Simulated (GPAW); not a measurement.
## STM contrast on 1T-TaS2 monolayer

Wanted: filled- and empty-state images of 1T-TaS2 monolayer, with its work function.

Program: GPAW 26.7.0. Level of theory: GPAW, PAW setups; layer in a repeated cell with vacuum, relaxation of atoms and in-plane cell, in the first sound run; inputs show where later runs differ. Results are calculated unless marked as measured.

This is a report of a sequence of runs, with most program output left out.

### 1. Starting point

The cell holds 3 atoms: 2 S and 1 Ta. Its edges and angles: a = 3.340 Å, b = 3.340 Å, c = 17.488 Å, α = 90.0°, β = 90.0°, γ = 120.0°. Vacuum lies along c.

### 2. Relaxation

The atoms are relaxed first, since the surface dipole, and with it the work function, follows the positions of the outer layers.

File run.py:

```python
import json
import numpy as np
from ase import Atoms
from ase.filters import FrechetCellFilter
from ase.optimize import BFGS
from gpaw import GPAW, PW

slab = Atoms(
    ['S', 'Ta', 'S'],
    positions=[
        [1.67000, 0.96417, 7.00000],
        [0.00000, 0.00000, 8.74398],
        [-0.00000, 1.92835, 10.48796]],
    cell=[[3.34, 0.0, 0.0], [-1.67, 2.89252, 0.0], [0.0, 0.0, 17.488]],
    pbc=[True, True, True])

slab.calc = GPAW(mode=PW(600), xc='PBE', kpts={'size': (9, 9, 1), 'gamma': True},
                 occupations={'name': 'fermi-dirac', 'width': 0.05}, nbands='160%',
                 convergence={'density': 1e-05}, maxiter=200,
                 symmetry={'tolerance': 1e-3}, txt='slab.txt')
result = {}
# The in-plane cell is free; stress needs a cell that repeats along all three vectors
path = []
opt = BFGS(FrechetCellFilter(slab, mask=[1, 1, 0, 0, 0, 1]), maxstep=0.2)
opt.attach(lambda: path.append((slab.get_potential_energy(), slab.positions.tolist(), slab.get_forces().tolist())))
result['relaxed'] = bool(opt.run(fmax=0.02, steps=45))
result['path'] = path
result['cell'] = slab.cell.tolist()
print('in-plane lattice', slab.cell.cellpar().round(4)[[0, 1, 5]])
energy = slab.get_potential_energy()
fermi = slab.calc.get_fermi_level()
v = slab.calc.get_electrostatic_potential().mean((0, 1)) - fermi
n = slab.calc.get_pseudo_density().mean((0, 1))
L = slab.cell[2, 2]
z = np.arange(len(v)) * L / len(v)
low, high = slab.positions[:, 2].min(), slab.positions[:, 2].max()
below, above = np.interp([low - 4.8, high + 4.8], z, v)
slopes = [np.interp(x, z, np.gradient(v, z)) for x in (low - 4.8, high + 4.8)]
eps = np.array([[slab.calc.get_eigenvalues(k, s) for k in range(len(slab.calc.get_ibz_k_points()))]
                for s in range(slab.calc.get_number_of_spins())]) - fermi
top, bottom = eps[eps < 0].max(), eps[eps > 0].min()
dipole = slab.get_dipole_moment()[2]
print(f'energy {energy:.4f} eV, Fermi level {fermi:.4f} eV, dipole {dipole:.5f} e A')
print(f'potential 4.8 A off the faces, from the Fermi level: lower {below:.4f} eV, upper {above:.4f} eV')
print(f'slope of the potential there: lower {slopes[0]:.5f}, upper {slopes[1]:.5f} eV/A')
print(f'nearest levels on the mesh: {top:.4f} and {bottom:.4f} eV')
print('magnetic moment', round(slab.get_magnetic_moment(), 3))
result.update(energy=energy, fermi=fermi, dipole=dipole, below=below, above=above, slopes=slopes, edges=[top, bottom],
              z=z.tolist(), v=v.tolist(), n=n.tolist(), positions=slab.positions.tolist(),
              forces=slab.get_forces(apply_constraint=False).tolist(), moments=slab.get_magnetic_moments().tolist())
json.dump(result, open('result.json', 'w'))
```

Started as:

```sh
$ OMP_NUM_THREADS=1 OPENBLAS_NUM_THREADS=1 python run.py
```

Run time: 2.3 min. Hardware: 1 thread of Arm Neoverse V2, shared host; peak memory 0.29 GiB.

Numbers from this step:

| Item | Value |
| --- | --- |
| dipole along the normal | -4.06e-4 e·Å |
| levels nearest the Fermi level on the mesh | -0.1928, 0.02775 eV from the Fermi level |

The electrostatic potential energy of an electron (without an applied field's), less the Fermi level, planar mean by z:

z (Å), electrostatic potential energy of an electron (without an applied field's), less the Fermi level, planar mean (eV) and a bar from the least value:
```
      0.0        5.2 ##############################
      0.5        5.2 ##############################
      1.0        5.2 ##############################
      1.5        5.2 ##############################
      2.0        5.2 ##############################
      2.5        5.2 ##############################
      3.0        5.2 ##############################
      3.5        5.2 ##############################
      4.0        5.2 ##############################
      4.5        5.1 ##############################
      5.0        5.1 ##############################
      5.5        5.0 ##############################
      6.0        4.2 #############################
      6.5        0.4 ########################
      7.0      -12.5 #######
      7.5      -11.6 ########
      8.0       -7.3 ##############
      8.5      -18.0 
      9.0      -17.7 
      9.5       -7.2 ##############
     10.0      -11.9 ########
     10.5      -12.1 ########
     11.0        0.6 ########################
     11.5        4.2 #############################
     12.0        5.0 ##############################
     12.5        5.1 ##############################
     13.0        5.2 ##############################
     13.5        5.2 ##############################
     14.0        5.2 ##############################
     14.5        5.2 ##############################
     15.0        5.2 ##############################
     15.5        5.2 ##############################
     16.0        5.2 ##############################
     16.5        5.2 ##############################
     17.0        5.2 ##############################
```

The pseudo valence density, planar mean by z:

| z (Å) | pseudo valence density, planar mean (e/Å³) |
| --- | --- |
| 4.0 | 9.5e-5 |
| 4.5 | 4.6e-4 |
| 5.0 | 0.00227 |
| 5.5 | 0.0115 |
| 6.0 | 0.0569 |
| 6.5 | 0.223 |
| 7.0 | 0.375 |
| 7.5 | 0.460 |
| 8.0 | 0.472 |
| 8.5 | 0.954 |
| 9.0 | 0.936 |
| 9.5 | 0.470 |
| 10.0 | 0.456 |
| 10.5 | 0.375 |
| 11.0 | 0.217 |
| 11.5 | 0.0546 |
| 12.0 | 0.0110 |
| 12.5 | 0.00219 |
| 13.0 | 4.5e-4 |
| 13.5 | 9.3e-5 |

The relaxation lowered the energy of the cell by 0.528 eV (energies extrapolated to zero smearing; the optimiser's log prints free energies). The largest force left on a free atom is 8.6e-4 eV/Å.

### 3. The slab's potential

With the geometry fixed, the planar mean of the potential gives the vacuum level on each side.

This step: GPAW, PAW setups; slab in vacuum (GPAW 26.7.0).

The cell differs from the one that the last finished run ended in (c 17.488 → 17.072 Å).

File run.py:

```python
import json
import numpy as np
from ase import Atoms
from ase.dft.stm import STM
from gpaw import GPAW, PW

slab = Atoms(
    ['S', 'Ta', 'S'],
    positions=[
        [1.68968, 0.97553, 7.00000],
        [0.00000, -0.00000, 8.53586],
        [-0.00000, 1.95107, 10.07171]],
    cell=[[3.37936, 0.0, 0.0], [-1.68968, 2.92661, 0.0], [0.0, 0.0, 17.0717]],
    pbc=[True, True, False])

slab.calc = GPAW(mode=PW(400), xc='PBE', kpts={'size': (9, 9, 1), 'gamma': True},
                 occupations={'name': 'fermi-dirac', 'width': 0.05}, nbands='160%',
                 convergence={'density': 1e-05}, maxiter=200,
                 poissonsolver={'dipolelayer': 'xy'},
                 symmetry={'tolerance': 1e-3}, txt='slab.txt')
result = {}
energy = slab.get_potential_energy()
fermi = slab.calc.get_fermi_level()
v = slab.calc.get_electrostatic_potential().mean((0, 1)) - fermi
n = slab.calc.get_pseudo_density().mean((0, 1))
L = slab.cell[2, 2]
z = np.arange(len(v)) * L / len(v)
low, high = slab.positions[:, 2].min(), slab.positions[:, 2].max()
below, above = np.interp([low - 4.8, high + 4.8], z, v)
slopes = [np.interp(x, z, np.gradient(v, z)) for x in (low - 4.8, high + 4.8)]
eps = np.array([[slab.calc.get_eigenvalues(k, s) for k in range(len(slab.calc.get_ibz_k_points()))]
                for s in range(slab.calc.get_number_of_spins())]) - fermi
top, bottom = eps[eps < 0].max(), eps[eps > 0].min()
dipole = slab.get_dipole_moment()[2]
print(f'energy {energy:.4f} eV, Fermi level {fermi:.4f} eV, dipole {dipole:.5f} e A')
print(f'potential 4.8 A off the faces, from the Fermi level: lower {below:.4f} eV, upper {above:.4f} eV')
print(f'slope of the potential there: lower {slopes[0]:.5f}, upper {slopes[1]:.5f} eV/A')
print(f'nearest levels on the mesh: {top:.4f} and {bottom:.4f} eV')
print('magnetic moment', round(slab.get_magnetic_moment(), 3))
result.update(energy=energy, fermi=fermi, dipole=dipole, below=below, above=above, slopes=slopes, edges=[top, bottom],
              z=z.tolist(), v=v.tolist(), n=n.tolist(), positions=slab.positions.tolist(),
              forces=slab.get_forces(apply_constraint=False).tolist(), moments=slab.get_magnetic_moments().tolist())

# Images need the states of the whole zone, up to time reversal
slab.calc = slab.calc.fixed_density(symmetry={'point_group': False}, txt='states.txt', nbands='250%',
                                    convergence={'bands': 'CBM+1.8'})
stm = STM(slab)
result['stm'] = []
for bias in [-2.0, -1.0, 1.5]:
    height = high + 4.0
    current = stm.get_averaged_current(bias, height)
    x, y, h = stm.scan(bias, current)
    i, f = divmod(height / L * stm.ldos.shape[2], 1)
    I = abs((1 - f) * stm.ldos[:, :, int(i)] + f * stm.ldos[:, :, int(i) + 1])
    print(f'bias {bias} V: mean current at 4.0 A {current:.4e}, corrugation {np.ptp(h):.4f} A')
    result['stm'].append(dict(bias=bias, current=current, h=(h - high).tolist(), I=I.tolist()))
json.dump(result, open('result.json', 'w'))
```

Wall time 45 s (1 thread); peak memory 0.28 GiB.

This step gave:

- dipole along the normal: 1.29e-4 e·Å
- levels nearest the Fermi level on the mesh: -0.1929, 0.02774 eV from the Fermi level
- upper work function: 5.159 eV
- lower work function: 5.162 eV
- corrugation -2: 0.2697 Å
- corrugation -1: 0.4029 Å
- corrugation 1.5: 0.09063 Å

Electrostatic potential energy of an electron (without an applied field's), less the Fermi level, planar mean against z:

z (Å), electrostatic potential energy of an electron (without an applied field's), less the Fermi level, planar mean (eV) and a bar from the least value:
```
      0.0        5.2 ##############################
      0.5        5.2 ##############################
      1.0        5.2 ##############################
      1.5        5.2 ##############################
      2.0        5.2 ##############################
      2.5        5.2 ##############################
      3.0        5.2 ##############################
      3.5        5.2 ##############################
      4.0        5.2 ##############################
      4.5        5.1 ##############################
      5.0        5.1 ##############################
      5.5        4.8 ##############################
      6.0        3.3 ############################
      6.5       -3.6 ####################
      7.0      -16.4 #####
      7.5       -7.6 ###############
      8.0      -10.8 ###########
      8.5      -20.7 
      9.0      -12.6 #########
      9.5       -6.8 ################
     10.0      -16.2 #####
     10.5       -5.5 ##################
     11.0        2.8 ###########################
     11.5        4.7 #############################
     12.0        5.1 ##############################
     12.5        5.1 ##############################
     13.0        5.2 ##############################
     13.5        5.2 ##############################
     14.0        5.2 ##############################
     14.5        5.2 ##############################
     15.0        5.2 ##############################
     15.5        5.2 ##############################
     16.0        5.2 ##############################
     16.5        5.2 ##############################
```

The pseudo valence density, planar mean by z:

| z (Å) | pseudo valence density, planar mean (e/Å³) |
| --- | --- |
| 3 | 8.2e-6 |
| 4 | 1.9e-4 |
| 5 | 0.00454 |
| 6 | 0.106 |
| 7 | 0.375 |
| 8 | 0.592 |
| 9 | 0.656 |
| 10 | 0.388 |
| 11 | 0.132 |
| 12 | 0.00561 |
| 13 | 2.3e-4 |
| 14 | 1.1e-5 |

Tip height over the top atom over a1 and a2. Sample bias -2 V, constant current at the mean current 4.0 Å over the top atom.

Values in Å, 16 rows by 16 columns:
```
3.87 3.90 3.94 3.97 3.99 4.02 4.05 4.06 4.06 4.05 4.02 3.99 3.97 3.94 3.90 3.87
3.90 3.94 3.97 4.00 4.03 4.06 4.08 4.08 4.08 4.06 4.03 4.00 3.97 3.94 3.90 3.89
3.94 3.97 4.00 4.03 4.07 4.09 4.10 4.10 4.09 4.07 4.03 4.00 3.97 3.94 3.91 3.91
3.97 3.99 4.03 4.07 4.09 4.11 4.11 4.11 4.09 4.07 4.03 3.99 3.97 3.94 3.94 3.94
3.99 4.02 4.06 4.09 4.11 4.12 4.12 4.11 4.09 4.06 4.02 3.99 3.97 3.96 3.96 3.97
4.01 4.05 4.08 4.10 4.11 4.12 4.11 4.10 4.08 4.05 4.01 3.99 3.98 3.97 3.98 3.99
4.02 4.06 4.08 4.10 4.11 4.11 4.10 4.08 4.06 4.02 4.00 3.98 3.98 3.98 3.98 4.00
4.03 4.06 4.08 4.09 4.09 4.09 4.08 4.06 4.03 4.00 3.99 3.98 3.98 3.98 3.99 4.00
4.02 4.05 4.06 4.07 4.07 4.06 4.05 4.02 4.00 3.99 3.99 3.99 3.99 3.99 3.99 4.00
4.01 4.02 4.03 4.03 4.03 4.02 4.01 4.00 3.99 3.99 3.99 3.99 3.99 3.99 3.99 4.00
3.99 3.99 4.00 4.00 3.99 3.99 3.99 3.98 3.98 3.99 3.99 3.99 3.99 3.98 3.98 3.99
3.97 3.97 3.97 3.97 3.97 3.97 3.98 3.98 3.98 3.99 3.99 3.99 3.98 3.98 3.98 3.97
3.94 3.94 3.94 3.94 3.94 3.96 3.97 3.98 3.98 3.99 3.99 3.98 3.98 3.97 3.96 3.94
3.90 3.90 3.90 3.91 3.94 3.96 3.98 3.98 3.99 3.99 3.99 3.98 3.98 3.96 3.94 3.91
3.87 3.87 3.89 3.91 3.94 3.97 3.99 4.00 4.00 4.00 4.00 3.99 3.97 3.94 3.91 3.89
3.85 3.87 3.90 3.94 3.97 3.99 4.01 4.02 4.03 4.02 4.01 3.99 3.97 3.94 3.90 3.87
```
Columns: a1 from 0 to 0.938; rows upwards: a2 from 0 to 0.938.

Local density of states summed over the bias window over a1 and a2. Sample bias -2 V, constant height 4.0 Å over the top atom.

Ten even steps from '_' (0.99 × 1e-6 arbitrary) to '@' (1.87 × 1e-6 arbitrary):
```
____..::--++********++--::..____
__..::==++**##%%##**++==::..____
..::==++##%%%%%%%%##++==::..____
::--++##%%@@@@@@%%##++--::......
--++**%%@@@@@@@@%%**++--::::::::
==**##%%@@@@@@%%##**==----------
++**%%%%@@@@%%%%**++==--------==
++**##%%%%%%##**++==----------==
++****####****++==------------==
==++++++++++====--------------==
----====------------------------
::::::::::::------------------::
..........::----------------::..
________..::--------------::..__
________..::--========--::..____
______..::--==++++++==--::..____
```
Columns: a1 from 0 to 0.938; rows upwards: a2 from 0 to 0.938.

Tip height over the top atom over a1 and a2. Sample bias -1 V, constant current at the mean current 4.0 Å over the top atom.

Ten even steps from '_' (3.75 Å) to '@' (4.15 Å):
```
__..--==****##%%%%##****==--..__
..--==**##%%%%%%%%%%##**==--..__
--==**##%%%%@@@@%%%%##**==--::::
++**##%%%%@@@@@@%%%%##**++==--==
++**%%%%@@@@@@@@%%%%**++++====++
**##%%@@@@@@@@@@%%##**++++++++++
##%%%%@@@@@@@@%%%%##**++++++++**
##%%%%%%%%%%%%%%##****++**++****
####%%%%%%%%####****************
****######**********************
++********++++++++********++++++
++======++++++++**********++++++
--------====++++++****++++++====
......::--==++++******++++==--::
______::==++++********++++==::__
____..--++++**######**++++--..__
```
Columns: a1 from 0 to 0.938; rows upwards: a2 from 0 to 0.938.

(Part 1 of 2 ends here.)

[Logs are printed without paths, hosts, clocks, repeated set-up lines and the standing remarks that a program may print on its own settings, such as how far it seeks lower states.]

[Hosts, paths, dates, database ids (printed as entryN), source tags and the programs' standing remarks are cut or masked in the printed files.]
